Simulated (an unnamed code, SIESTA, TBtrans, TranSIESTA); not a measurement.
# Green-function transport: 2 Ag atoms in an Au chain (relaxed at zero bias, lead layers held), part 2 of 5

Which level of theory is enough for the transmission of 2 Ag atoms in an Au chain (relaxed at zero bias, lead layers held)? The current runs along the third cell vector; the first and last atoms are layers of the leads.

SIESTA 5.4.2, the unnamed code, TranSIESTA 5.4.2 and TBtrans 5.4.2; PBE, numerical atomic orbitals (DZP), PseudoDojo norm-conserving files converted to PSML; other levels are named step by step (the session's first sound run).

So far, transmission at the Fermi level: step 3 (the same cell by plane waves) 0.976.

### 4. The electrode

This step: PBE, numerical atomic orbitals (DZP), PseudoDojo norm-conserving files converted to PSML; periodic bulk run (SIESTA 5.4.2).

System of this step: principal layer of the lead. The cell holds 3 atoms: 3 Au. Cell: a = 9.000 Å, b = 9.000 Å, c = 7.800 Å, α = 90.0°, β = 90.0°, γ = 90.0°. Vacuum lies along a and b. The structure's axis is c.

The half-infinite leads enter through self-energies, which come from the Hamiltonian of one bulk principal layer. This run also gives the lead's Fermi level, to which the junction is matched.

Contents of ELEC.fdf:

```
SystemLabel ELEC
NumberOfAtoms 3
NumberOfSpecies 2
%block ChemicalSpeciesLabel
  1 79 Au
  2 47 Ag
%endblock ChemicalSpeciesLabel
LatticeConstant 1.0 Ang
%block LatticeVectors
  9.000000 0.000000 0.000000
  0.000000 9.000000 0.000000
  0.000000 0.000000 7.800000
%endblock LatticeVectors
AtomicCoordinatesFormat Ang
%block AtomicCoordinatesAndAtomicSpecies
  4.500000 4.500000 1.300000 1
  4.500000 4.500000 3.900000 1
  4.500000 4.500000 6.500000 1
%endblock AtomicCoordinatesAndAtomicSpecies
XC.Functional GGA
XC.Authors PBE
PAO.BasisSize DZP
PAO.EnergyShift 0.01 Ry
PAO.SplitNorm 0.15
Mesh.Cutoff 300 Ry
ElectronicTemperature 300 K
Spin non-polarized
MaxSCFIterations 200
SCF.MustConverge true
SCF.DM.Tolerance 0.0001
SCF.H.Tolerance 0.001 eV
SCF.Mixer.Method Pulay
SCF.Mixer.Weight 0.1
SCF.Mixer.History 10
WriteMullikenPop 1
%block kgrid.MonkhorstPack
  1 0 0 0.0
  0 1 0 0.0
  0 0 40 0.0
%endblock kgrid.MonkhorstPack
Diag.ParallelOverK true
TS.HS.Save true
TS.DE.Save true
```

Command:

```bash
$ OMP_NUM_THREADS=1 mpirun -n 4 siesta ELEC.fdf > dzp.lead.out
```

Output:

```text
[set-up: chosen lines alone; mixer, timer, moment and ruler lines and repeats of a warning are left out throughout]
                           *  WELCOME TO SIESTA  *
reinit: Reading from file ELEC.fdf
reinit: System Label: ELEC
Semicore shell(s) with  8 electrons included in the valence for Au
Semicore shell(s) with  8 electrons included in the valence for Ag
%block PAO.Basis                 # Define Basis set
# WARNING: This information might be incomplete!
Au                    5                    # Species label, number of l-shells
 n=5   0   1                         # n, l, Nzeta
   2.437
   1.000
 n=6   0   2                         # n, l, Nzeta
   6.130      4.444
   1.000      1.000
 n=5   1   1                         # n, l, Nzeta
   2.867
   1.000
 n=6   1   1                         # n, l, Nzeta
   6.130
   1.000
 n=5   2   2                         # n, l, Nzeta
   4.668      3.122
   1.000      1.000
Ag                    5                    # Species label, number of l-shells
 n=4   0   1                         # n, l, Nzeta
   2.481
   1.000
 n=5   0   2                         # n, l, Nzeta
   6.899      5.057
   1.000      1.000
 n=4   1   1                         # n, l, Nzeta
   2.799
   1.000
 n=5   1   1                         # n, l, Nzeta
   6.899
   1.000
 n=4   2   2                         # n, l, Nzeta
   4.369      2.859
   1.000      1.000
%endblock PAO.Basis
siesta: System type = chain
initatomlists: Number of atoms, orbitals, and projectors:      3    57    75
redata: Spin configuration                          = none
redata: Mesh Cutoff                                 =   300.0000 Ry
redata: Max. number of SCF Iter                     =      200
Total number of electrons:    57.000000
siesta: k-grid: Number of k-points = 21
Attempting to read DM from file... Failed...
InitMesh: MESH = 96 x 96 x 90 = 829440
InitMesh: Mesh cutoff (required, used) =   300.000   314.456 Ry
[...]
iscf     Eharris(eV)        E_KS(eV)     FreeEng(eV)     dDmax    Ef(eV) dHmax(eV)
   scf:    1   -12036.651964   -12069.793322   -12069.800829  2.848698 -1.172447 18.650198
   scf:    2   -12085.591232   -12078.174065   -12078.185500  0.502005 -2.370874 13.210020
   scf:    3   -12088.149033   -12086.633896   -12086.642523  1.531197 -5.346109  0.903008
   scf:    4   -12086.679911   -12086.687091   -12086.702963  0.134596 -5.117429  0.356707
   scf:    5   -12086.693511   -12086.691547   -12086.706920  0.034864 -5.230341  0.045730
   scf:    6   -12086.691497   -12086.691522   -12086.706924  0.000491 -5.233473  0.051174
   scf:    7   -12086.691103   -12086.691398   -12086.707091  0.008852 -5.222882  0.012846
   scf:    8   -12086.691464   -12086.691432   -12086.707099  0.001050 -5.224969  0.005352
mix: Pulay -- inversion failed, > SVD [rank/size] 4 / 7
   scf:    9   -12086.691456   -12086.691444   -12086.707100  0.000310 -5.225494  0.002673
   scf:   10   -12086.691446   -12086.691445   -12086.707100  0.000037 -5.225559  0.002410
   scf:   11   -12086.691448   -12086.691447   -12086.707100  0.000043 -5.225630  0.002093
   scf:   12   -12086.691455   -12086.691451   -12086.707100  0.000134 -5.225811  0.001113
   scf:   13   -12086.691459   -12086.691455   -12086.707100  0.000148 -5.226106  0.000018
   scf:   14   -12086.691455   -12086.691455   -12086.707100  0.000002 -5.226103  0.000007
SCF Convergence by DM+H criterion
max |DM_out - DM_in|         :     0.0000015187
max |H_out - H_in|      (eV) :     0.0000069674
SCF cycle converged after 14 iterations
[...]
siesta: E_KS(eV) =           -12086.6915
[...]
Max    0.000000    constrained
[...]
siesta: Final energy (eV):
siesta:  Band Struct. =   -1935.835544
siesta:       Kinetic =    3495.393377
siesta:       Hartree =    8542.808916
siesta:         Edftu =       0.000000
siesta:       Eso     =       0.000000
siesta:    Ext. field =       0.000000
siesta:         Exch. =   -2005.524824
siesta:         Corr. =    -120.420155
siesta:     Bulk bias =       0.000000
siesta:   Exch.-corr. =   -2125.944979
siesta:  Ion-electron =  -20992.085600
siesta:       Ion-ion =   -1006.863170
siesta:       Ekinion =       0.000000
siesta: D3 dispersion =       0.000000
siesta:         Total =  -12086.691455
siesta:         Fermi =      -5.226103
[...]
WARNING: BASIS_ENTHALPY and BASIS_HARRIS_ENTHALPY files are deprecated. They will be removed in future releases.
[...]
Mulliken Atomic Populations:
Atom #   charge [q] valence [e]  Species
     1     0.000000   19.000000  Au
     2    -0.000000   19.000000  Au
     3    -0.000000   19.000000  Au
--------------------
 Total    -0.000000
[...]
Job completed
Job completed
```

This step gave:

```
free energy                                    : -12086.7071 eV
Fermi energy                                   : -5.226 eV
orbitals                                       : 57
largest coupling past the next principal layer : 0 eV
```

SIESTA lists orbital radii in bohr. The longest on the lead's atoms, 6.13 bohr, is 3.24 Å, so two such orbitals overlap up to 6.49 Å; the nearest atoms of layers two apart are 10.40 Å apart. The projectors of the pseudopotentials let the Hamiltonian reach a little farther than the overlap.

The open system couples each principal layer to its neighbours alone. The stored Hamiltonian has no element past the next layer.

### 5. Self-consistent junction, 0 V, case PBE, DZP

This step: PBE, numerical atomic orbitals (DZP), PseudoDojo norm-conserving files converted to PSML; open system by non-equilibrium Green functions (TranSIESTA 5.4.2).

System of this step: 2 Ag atoms in an Au chain as built, then relaxed. The cell holds 12 atoms: 10 Au and 2 Ag. Its edges and angles: a = 9.000 Å, b = 9.000 Å, c = 31.210 Å, α = 90.0°, β = 90.0°, γ = 90.0°. Regions: left electrode layer, 3 atoms (3 Au); scattering region, 6 atoms (4 Au and 2 Ag); right electrode layer, 3 atoms (3 Au). Vacuum lies along a and b. The structure's axis is c.

Now the junction itself. A periodic cycle gives a start, then the density is found from Green functions with open boundaries, summed on a complex contour that starts below the deepest valence shell.

Contents of DEV.fdf:

```
SystemLabel DEV
NumberOfAtoms 12
NumberOfSpecies 2
%block ChemicalSpeciesLabel
  1 79 Au
  2 47 Ag
%endblock ChemicalSpeciesLabel
LatticeConstant 1.0 Ang
%block LatticeVectors
  9.000000 0.000000 0.000000
  0.000000 9.000000 0.000000
  0.000000 0.000000 31.210200
%endblock LatticeVectors
AtomicCoordinatesFormat Ang
%block AtomicCoordinatesAndAtomicSpecies
  4.500000 4.500000 1.300000 1
  4.500000 4.500000 3.900000 1
  4.500000 4.500000 6.500000 1
  4.500000 4.500000 9.094733 1
  4.500000 4.500000 11.692832 1
  4.500000 4.500000 14.290635 2
  4.500000 4.500000 16.919565 2
  4.500000 4.500000 19.517368 1
  4.500000 4.500000 22.115467 1
  4.500000 4.500000 24.710200 1
  4.500000 4.500000 27.310200 1
  4.500000 4.500000 29.910200 1
%endblock AtomicCoordinatesAndAtomicSpecies
XC.Functional GGA
XC.Authors PBE
PAO.BasisSize DZP
PAO.EnergyShift 0.01 Ry
PAO.SplitNorm 0.15
Mesh.Cutoff 300 Ry
ElectronicTemperature 300 K
Spin non-polarized
MaxSCFIterations 200
SCF.MustConverge true
SCF.DM.Tolerance 0.002
SCF.H.Tolerance 0.03 eV
TS.SCF.DM.Tolerance 0.0001
TS.SCF.H.Tolerance 2.205e-04 Ry
SCF.Mixer.Method Pulay
SCF.Mixer.Weight 0.1
SCF.Mixer.History 10
WriteMullikenPop 1
%block kgrid.MonkhorstPack
  1 0 0 0.0
  0 1 0 0.0
  0 0 5 0.0
%endblock kgrid.MonkhorstPack
%block TS.Elecs
  Left
  Right
%endblock TS.Elecs
%block TS.Elec.Left
  HS ELEC.TSHS
  DM-init bulk
  chemical-potential Left
  semi-inf-direction -A3
  electrode-position 1
  bulk true
  Eta 0.0001 eV
  Out-of-core true
  tbt.Out-of-core false
%endblock TS.Elec.Left
%block TS.Elec.Right
  HS ELEC.TSHS
  DM-init bulk
  chemical-potential Right
  semi-inf-direction +A3
  electrode-position end -1
  bulk true
  Eta 0.0001 eV
  Out-of-core true
  tbt.Out-of-core false
%endblock TS.Elec.Right
%block TS.ChemPots
  Left
  Right
%endblock TS.ChemPots
%block TS.ChemPot.Left
  mu V/2
  contour.eq
    begin
      C-Left
      T-Left
    end
%endblock TS.ChemPot.Left
%block TS.Contour.C-Left
  part circle
  from -130.0 eV + V/2 to -10 kT + V/2
  points 40
  method g-legendre
%endblock TS.Contour.C-Left
%block TS.Contour.T-Left
  part tail
  from prev to inf
  points 10
  method g-fermi
%endblock TS.Contour.T-Left
%block TS.ChemPot.Right
  mu -V/2
  contour.eq
    begin
      C-Right
      T-Right
    end
%endblock TS.ChemPot.Right
%block TS.Contour.C-Right
  part circle
  from -130.0 eV - V/2 to -10 kT - V/2
  points 40
  method g-legendre
%endblock TS.Contour.C-Right
%block TS.Contour.T-Right
  part tail
  from prev to inf
  points 10
  method g-fermi
%endblock TS.Contour.T-Right
TS.Elecs.Neglect.Principal true
TS.Contours.Eq.Pole 2.5 eV
%block TS.Contours.nEq
  neq
%endblock TS.Contours.nEq
%block TS.Contour.nEq.neq
  part line
  from -|V|/2 - 5 kT to |V|/2 + 5 kT
  delta 0.02 eV
  method mid-rule
%endblock TS.Contour.nEq.neq
SaveElectrostaticPotential true
DM.UseSaveDM true
SolutionMethod transiesta
TS.Voltage 0 eV
TS.SCF.dQ.Converge false
TS.Contours.nEq.Eta 0.005 eV
```

Command:

```bash
$ OMP_NUM_THREADS=1 mpirun -n 4 siesta DEV.fdf > dzp.scf0.out
```

Output:

```text
[set-up: chosen lines alone; mixer, timer, moment and ruler lines and repeats of a warning are left out throughout]
                           *  WELCOME TO SIESTA  *
reinit: Reading from file DEV.fdf
reinit: System Label: DEV
Semicore shell(s) with  8 electrons included in the valence for Au
Semicore shell(s) with  8 electrons included in the valence for Ag
# WARNING: This information might be incomplete!
siesta: System type = chain
initatomlists: Number of atoms, orbitals, and projectors:     12   228   286
redata: Spin configuration                          = none
redata: Mesh Cutoff                                 =   300.0000 Ry
redata: Max. number of SCF Iter                     =      200
Total number of electrons:   228.000000
siesta: k-grid: Number of k-points = 3
ts: Voltage                                         =    0.0000 Volts
ts: Electronic temperature                          =  300.000000 K
ts: Solution method                                 =    BTD
ts:           >> Electrodes <<
ts: >> Left
ts:   Semi-infinite direction for electrode         = negative wrt. E3
ts:   Chemical shift                                =    0.000000 eV
ts:   Electronic temperature                        =  300.000000 K
ts:   Bulk H, S in electrode region                 =    T
ts: >> Right
ts:   Semi-infinite direction for electrode         = positive wrt. E3
ts:   Chemical shift                                =    0.000000 eV
ts:   Electronic temperature                        =  300.000000 K
ts:   Bulk H, S in electrode region                 =    T
ts:            >> Residual contour <<
ts:    Number of poles                              =   16
ts:          >> Equilibrium contour <<
 Left principal cell is perfect!
 Right principal cell is perfect!
Attempting to read DM, EDM from TSDE file... Failed...
Attempting to read DM from file... Failed...
transiesta: Initialization run using siesta
InitMesh: MESH = 96 x 96 x 360 = 3317760
InitMesh: Mesh cutoff (required, used) =   300.000   314.456 Ry
[...]
iscf     Eharris(eV)        E_KS(eV)     FreeEng(eV)     dDmax    Ef(eV) dHmax(eV)
   scf:    1   -48495.038831   -48643.390008   -48643.433384  2.848187 -1.326514 21.866612
   scf:    2   -48510.547644   -48630.853197   -48630.858904  1.099682 -1.814743 57.935920
   scf:    3   -48663.466149   -48647.914789   -48647.923274  0.077388 -2.047499 49.782265
   scf:    4   -48711.803088   -48692.883998   -48692.970339  0.585221 -3.212965 26.051333
   scf:    5   -48697.414058   -48706.891342   -48706.975625  1.237564 -5.138891 14.691372
   scf:    6   -48708.155522   -48707.528695   -48707.611527  0.010780 -5.142144 14.320330
   scf:    7   -48718.393916   -48713.606205   -48713.681642  0.156294 -5.241516 10.544030
   scf:    8   -48719.931311   -48717.620949   -48717.672331  0.208769 -5.284840  5.595406
   scf:    9   -48716.978945   -48717.327038   -48717.387534  0.061212 -5.248319  5.920885
   scf:   10   -48719.136966   -48718.670325   -48718.717533  0.162086 -5.217793  1.053172
   scf:   11   -48718.527722   -48718.607848   -48718.652716  0.036228 -5.250191  1.785858
   scf:   12   -48718.603649   -48718.631227   -48718.671663  0.034899 -5.322238  1.128607
   scf:   13   -48718.696797   -48718.671855   -48718.712355  0.035032 -5.305954  0.690866
   scf:   14   -48718.522572   -48718.621760   -48718.659139  0.025773 -5.363285  1.344544
   scf:   15   -48718.656574   -48718.664807   -48718.705814  0.051327 -5.314893  1.189455
   scf:   16   -48718.711708   -48718.690737   -48718.731869  0.008749 -5.318350  0.966361
   scf:   17   -48718.718751   -48718.708394   -48718.751714  0.017587 -5.297764  0.702397
   scf:   18   -48718.726669   -48718.726071   -48718.771728  0.011069 -5.290815  0.080055
   scf:   19   -48718.722446   -48718.724654   -48718.771105  0.002752 -5.288029  0.140485
   scf:   20   -48718.687962   -48718.714286   -48718.759034  0.013023 -5.290713  0.602258
   scf:   21   -48718.727051   -48718.726389   -48718.772034  0.012802 -5.295580  0.017297
   scf:   22   -48718.726298   -48718.726356   -48718.772040  0.000676 -5.296032  0.010497
SCF Convergence by DM+H criterion
max |DM_out - DM_in|         :     0.0006761254
max |H_out - H_in|      (eV) :     0.0104974990
SCF cycle converged after 22 iterations
[...]
*  WELCOME TO TRANSIESTA  *
[...]
transiesta: Initializing bulk DM in electrodes.
[...]
transiesta: Charge distribution, target =    228.00000
Total charge                  [Q]  :    227.97663
Device                        [D]  :    113.52890
Left                          [E1] :    56.55667
Left                 / device [C1] :     0.44553
Right                         [E2] :    56.55667
Right                / device [C2] :     0.44553
Other                         [O]  :      0.44333
Excess charge                [dQ]  : -2.33695E-02
ts-q:         D        E1        C1        E2        C2         dQ
ts-q:   113.569    56.557     0.442    56.557     0.442  0.897E-02
[...]
iscf     Eharris(eV)        E_KS(eV)     FreeEng(eV)     dDmax    Ef(eV) dHmax(eV)
ts-scf:    1   -56110.917061   -56111.037558   -56111.037558  0.008752 -5.296032  0.254755
ts-q:   113.509    56.557     0.442    56.557     0.442 -0.504E-01
ts-scf:    2   -56110.448819   -56110.754072   -56110.754072  0.014121 -5.296032  0.161700
ts-q:   113.534    56.557     0.443    56.557     0.443 -0.243E-01
ts-scf:    3   -56111.095366   -56110.921965   -56110.921965  0.006168 -5.296032  0.097408
ts-q:   113.531    56.557     0.446    56.557     0.446 -0.211E-01
ts-scf:    4   -56111.212782   -56111.067105   -56111.067105  0.002984 -5.296032  0.034613
ts-q:   113.536    56.557     0.446    56.557     0.446 -0.147E-01
ts-scf:    5   -56111.213174   -56111.139427   -56111.139427  0.001858 -5.296032  0.011354
ts-q:   113.528    56.557     0.446    56.557     0.446 -0.230E-01
ts-scf:    6   -56111.076859   -56111.109196   -56111.109196  0.003413 -5.296032  0.044554
ts-q:   113.531    56.557     0.446    56.557     0.446 -0.196E-01
ts-scf:    7   -56111.146622   -56111.127513   -56111.127513  0.000961 -5.296032  0.017135
ts-q:   113.538    56.557     0.446    56.557     0.446 -0.126E-01
ts-scf:    8   -56111.198962   -56111.162489   -56111.162489  0.001945 -5.296032  0.037953
ts-q:   113.530    56.557     0.446    56.557     0.446 -0.214E-01
ts-scf:    9   -56111.075556   -56111.120131   -56111.120131  0.002689 -5.296032  0.023466
ts-q:   113.534    56.557     0.446    56.557     0.446 -0.169E-01
ts-scf:   10   -56111.160869   -56111.139996   -56111.139996  0.001357 -5.296032  0.007910
ts-q:   113.533    56.557     0.446    56.557     0.446 -0.180E-01
ts-scf:   11   -56111.127229   -56111.133743   -56111.133743  0.000298 -5.296032  0.001433
ts-q:   113.533    56.557     0.446    56.557     0.446 -0.180E-01
ts-scf:   12   -56111.133895   -56111.133820   -56111.133820  0.000031 -5.296032  0.000915
SCF Convergence by DM+H criterion
max |DM_out - DM_in|         :     0.0000313902
max |H_out - H_in|      (eV) :     0.0009151379
     Q(TS) - Q(dev)          :    -0.0180120040
SCF cycle converged after 12 iterations
[...]
siesta: E_KS(eV) =           -48718.6154
[...]
Max    0.121210    constrained
[...]
Max    0.043324    constrained
[...]
transiesta: Charge distribution, target =    228.00000
Total charge                  [Q]  :    227.98199
Device                        [D]  :    113.53295
Left                          [E1] :    56.55667
Left                 / device [C1] :     0.44619
Right                         [E2] :    56.55667
Right                / device [C2] :     0.44619
Other                         [O]  :      0.44333
Excess charge                [dQ]  : -1.80120E-02
[...]
siesta: Final energy (eV):
siesta:  Band Struct. =   -7706.145533
siesta:       Kinetic =   14563.693508
siesta:       Hartree =   34762.091894
siesta:         Edftu =       0.000000
siesta:       Eso     =       0.000000
siesta:    Ext. field =       0.000000
siesta:         Exch. =   -7880.506765
siesta:         Corr. =    -468.489511
siesta:     Bulk bias =       0.000000
siesta:   Exch.-corr. =   -8348.996276
siesta:  Ion-electron =  -85654.221445
siesta:       Ion-ion =   -4041.183057
siesta:       Ekinion =       0.000000
siesta: D3 dispersion =       0.000000
siesta:         Total =  -48718.615376
ts:         E-dN  =       0.000000
ts:     Band Stru =   -3828.846340
ts:       Kinetic =    7575.900602
ts:      Ion-elec =  -86058.946982
ts:         Total =  -56111.133820
siesta:         Fermi =      -5.296032
siesta: Atomic forces (eV/Ang):
siesta:      1   -0.000000   -0.000000    0.001450
siesta:      2   -0.000000   -0.000000    0.021935
siesta:      3   -0.000000   -0.000000   -0.121209
siesta:      4   -0.000000   -0.000000   -0.010266
siesta:      5    0.000000   -0.000000    0.043321
siesta:      6    0.000000    0.000000    0.003662
siesta:      7   -0.000000    0.000000   -0.003667
siesta:      8   -0.000000   -0.000000   -0.043324
siesta:      9   -0.000000   -0.000000    0.010270
siesta:     10    0.000000   -0.000000    0.121210
siesta:     11   -0.000000   -0.000000   -0.021933
siesta:     12   -0.000000   -0.000000   -0.001448
siesta: ----------------------------------------
siesta:    Tot   -0.000000   -0.000000    0.000000
[...]
WARNING: BASIS_ENTHALPY and BASIS_HARRIS_ENTHALPY files are deprecated. They will be removed in future releases.
[...]
Mulliken Atomic Populations:
Atom #   charge [q] valence [e]  Species
     1     0.000000   19.000000  Au
     2    -0.000034   19.000034  Au
     3    -0.001391   19.001391  Au
     4    -0.004593   19.004593  Au
     5    -0.037522   19.037522  Au
     6     0.052547   18.947453  Ag
     7     0.052547   18.947453  Ag
     8    -0.037522   19.037522  Au
     9    -0.004595   19.004595  Au
    10    -0.001391   19.001391  Au
    11    -0.000034   19.000034  Au
    12    -0.000000   19.000000  Au
--------------------
 Total     0.018012
[...]
dhscf: Vacuum level (max, mean) =    0.105025   -0.041801 eV
[...]
Job completed
Job completed
```

Numbers from this step:

* orbitals: 228
* excess charge of the open region: -0.018 e

The open region is not held to a fixed charge; it ends 0.018 electron under neutrality, which is small.

(Part 2 of 5 ends here.)

[Logs are printed without paths, hosts, clocks, repeated set-up lines and the standing remarks that a program may print on its own settings, such as how far it seeks lower states.]

[Hosts, paths, dates, database ids (printed as entryN), source tags and the programs' standing remarks are cut or masked in the printed files.]

[The hand estimate by Mott's formula is printed only where it lies within 25 % of the full integral.]
